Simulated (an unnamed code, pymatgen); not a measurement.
**Diffraction from MgHF with strain component yz (engineering shear)**

```cif
data_sample
_cell_length_a 3.31134
_cell_length_b 3.31134
_cell_length_c 5.04187
_cell_angle_alpha 90.0000
_cell_angle_beta 90.0000
_cell_angle_gamma 90.0000
_space_group_name_H-M_alt 'P4/nmm'
_space_group_IT_number 129
loop_
_space_group_symop_operation_xyz
  'x,y,z'
  '-y+1/2,x+1/2,z'
  '-x,-y,z'
  'y+1/2,-x+1/2,z'
  'x+1/2,-y+1/2,-z'
  '-y,-x,-z'
  '-x+1/2,y+1/2,-z'
  'y,x,-z'
  '-x+1/2,-y+1/2,-z'
  'y,-x,-z'
  'x+1/2,y+1/2,-z'
  '-y,x,-z'
  '-x,y,z'
  'y+1/2,x+1/2,z'
  'x,-y,z'
  '-y+1/2,-x+1/2,z'
loop_
_atom_site_label
_atom_site_type_symbol
_atom_site_fract_x
_atom_site_fract_y
_atom_site_fract_z
_atom_site_occupancy
  Mg1 Mg 0.500000 0.000000 0.77758 1
  F1 F 0.500000 0.000000 0.38523 1
  H1 H 0.500000 0.500000 0.000000 1
```

A made-up structure: cell and coordinates come from a PBE relaxation of a made-up starting structure.

The pattern is calculated, not measured: kinematic powder X-ray diffraction, neutral independent atoms without anomalous dispersion, Lorentz-polarisation factor of an unpolarised beam without monochromator (pymatgen; isotropic B of 1.03 Å² (Mg), 1.13 Å² (F) and 1.49 Å² (H)).

Radiation: Cu Kα (mean) X-rays, λ = 1.54184 Å; lines of intensity 1 or more. The frame has x along a, y in the ab plane and z along c*. The series: strain component yz (engineering shear), fractional coordinates held.

Lines within 0.002° are merged and each list is scaled to its strongest, cut at its first lines and, in the strained lists, at 1. Unstrained pattern:

```
2θ (°)   d (Å)      I  hkl
17.590  5.0419   17.4  001
32.345  2.7678   25.7  101
35.613  2.5209   13.5  002
38.446  2.3415  100.0  110
42.571  2.1236    9.0  111
45.206  2.0058   46.0  102
53.405  1.7156   18.6  112
55.501  1.6557   29.9  200
58.693  1.5730    1.4  201
61.916  1.4987   27.4  103
65.718  1.4209    7.3  211
67.706  1.3839    7.1  202
74.279  1.2769   12.4  212
81.752  1.1780    1.2  104
82.370  1.1707    6.3  220
87.871  1.1111   14.3  213
91.283  1.0782    1.3  301
93.110  1.0618    2.4  222
94.820  1.0471    7.6  310
99.361  1.0111    2.2  302
99.728  1.0084    1.1  005
```

Strain -0.005: cell a = 3.3113 Å, b = 3.3114 Å, c = 5.0419 Å, α = 90.29°, β = 90.00°, γ = 90.00°; space group P2_1/m.

```tsv
2θ (°)	I	hkl
17.591	17.4	001
32.269	6.5	0 1 -1
32.346	12.9	101
32.422	6.4	011
35.614	13.5	002
38.446	100.0	110
42.511	4.5	1 1 -1
42.632	4.5	111
45.091	11.6	0 1 -2
45.206	23.0	102
45.321	11.4	012
53.304	9.3	1 1 -2
53.507	9.2	112
55.501	29.9	200, 020
61.778	6.9	0 1 -3
61.917	13.7	103
62.055	6.8	013
65.629	1.8	1 2 -1
65.674	1.8	2 1 -1
65.763	1.8	211
65.808	1.8	121
67.531	1.8	0 2 -2
67.707	3.5	202
67.883	1.8	022
74.110	3.1	1 2 -2
74.195	3.1	2 1 -2
```

Strain -0.01: cell a = 3.3113 Å, b = 3.3114 Å, c = 5.0419 Å, α = 90.57°, β = 90.00°, γ = 90.00°; space group P2_1/m.

```
2θ (°)      I     hkl
17.591   17.4     001
32.194    6.5  0 1 -1
32.346   12.9     101
32.499    6.3     011
35.615   13.5     002
38.447  100.0     110
42.452    4.6  1 1 -1
42.693    4.5     111
44.977   11.7  0 1 -2
45.207   23.0     102
45.437   11.3     012
53.203    9.4  1 1 -2
53.609    9.2     112
55.501   15.0     200
55.504   15.0     020
61.641    7.0  0 1 -3
61.918   13.7     103
62.196    6.7     013
65.541    1.9  1 2 -1
65.629    1.8  2 1 -1
65.808    1.8     211
65.899    1.8     121
67.356    1.8  0 2 -2
67.707    3.5     202
68.062    1.7     022
73.943    3.2  1 2 -2
```

Strain -0.02: cell a = 3.3113 Å, b = 3.3115 Å, c = 5.0421 Å, α = 91.15°, β = 90.00°, γ = 90.00°; space group P2_1/m.

```csv
2θ (°),I,hkl
17.593,17.4,001
32.044,6.6,0 1 -1
32.347,12.9,101
32.654,6.3,011
35.619,13.5,002
38.449,100.0,110
42.334,4.6,1 1 -1
42.816,4.4,111
44.751,11.9,0 1 -2
45.210,23.0,102
45.671,11.1,012
53.003,9.5,1 1 -2
53.817,9.1,112
55.501,15.0,200
55.510,15.0,020
61.370,7.1,0 1 -3
61.924,13.7,103
62.480,6.6,013
65.369,1.9,1 2 -1
65.542,1.9,2 1 -1
65.900,1.8,211
66.085,1.8,121
67.011,1.8,0 2 -2
67.710,3.5,202
68.422,1.7,022
73.611,3.2,1 2 -2
```

At strain -0.02, 110 at 38.446° hardly moves; 102 at 45.206° splits into 44.751° (0 1 -2), 45.210° (102) and 45.671° (012); 200 at 55.501° hardly moves; 103 at 61.916° splits into 61.370° (0 1 -3), 61.924° (103) and 62.480° (013). The symmetry falls from P4/nmm to P2_1/m. A line shifts by Δ(2θ) = −2 tan θ Δd/d, more at high angle for equal Δd/d.

Measured cost of this study's runs, whether or not they are used above (MgHF), all on 4 threads of Intel Xeon at 2.80GHz (Skylake/Cascade Lake), shared host:

| program | run | level | atoms | k-mesh | cutoff | runs | wall time |
| --- | --- | --- | --- | --- | --- | --- | --- |
| pymatgen | X-ray powder pattern | – | – | – | – | 4 | 1.4 to 1.5 s each |
| unnamed code | cell relaxation | PBE | 6 | 8×8×5 | 420 eV | 1 | 15 s |

[Logs are printed without paths, hosts, clocks, repeated set-up lines and the standing remarks that a program may print on its own settings, such as how far it seeks lower states.]

[A formula made up here can match a known compound.]
